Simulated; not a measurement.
Entries from a set of simulations; values are calculated unless marked as measured.

```xyz
3
Lattice="2.743 0.000 0.000 0.000 2.743 0.000 0.000 0.000 31.900" Properties=species:S:1:pos:R:3 subject="Pt-Al-Pt stack of (100) layers: phonon-mediated transition temperature" method="DFT PBEsol, scalar-relativistic, plane waves, PAW; PAW set soft_1" program="unnamed code" settings_of_one_run="cutoff 420 eV, 9×9×1 k-mesh, Methfessel-Paxton occupations, smearing width 0.2 eV, 16×16×1 scattering mesh, 3×3×1 q-mesh, PAW set soft 1" cost="9 runs, 16 min in all on 4 threads of Arm Neoverse V1, shared host (the runs of this entry)" notes="Values taken over the cell’s volume include its vacuum. The program’s warnings: symmetry narrowed by fft grid. The resistivity is not converged: the component that moves most changes by 27 % between the two finest meshes at 300 K. No spin–orbit coupling, which matters for Pt. The structure is a hand-built model. By the run’s own test λ is not converged in the fine mesh: it moves by 11 % between the two finest, and by up to 16 % in the other runs. The run’s transport test calls it not converged in the mesh; ρ(300 K) moves by 27 % in the component that moves most. In 3 of the runs shown, the last among them, the self-energy step met imaginary modes and the program fell back to plain Fourier phonons, a sign of a lattice near an instability that the q mesh may not hold. μ* is a typed number, phonons are harmonic, and spin fluctuations are left out; with λ this near or under μ*(1 + 0.62 λ), the formulas give Tc only to its order of magnitude, or none." meshes="q 3×3×1, k 9×9×1, scattering 16×16×1" coupling_constant_lambda="0.186" log_mean_phonon_energy_omega_log="10.2 meV"
Pt    0.000    0.000    5.850
Al    1.372    1.372    7.525
Pt    0.000    0.000    9.200
```

[Logs are printed without paths, hosts, clocks, repeated set-up lines and the standing remarks that a program may print on its own settings, such as how far it seeks lower states.]

[Hosts, paths, dates, database ids (printed as entryN), source tags and the programs' standing remarks are cut or masked in the printed files.]
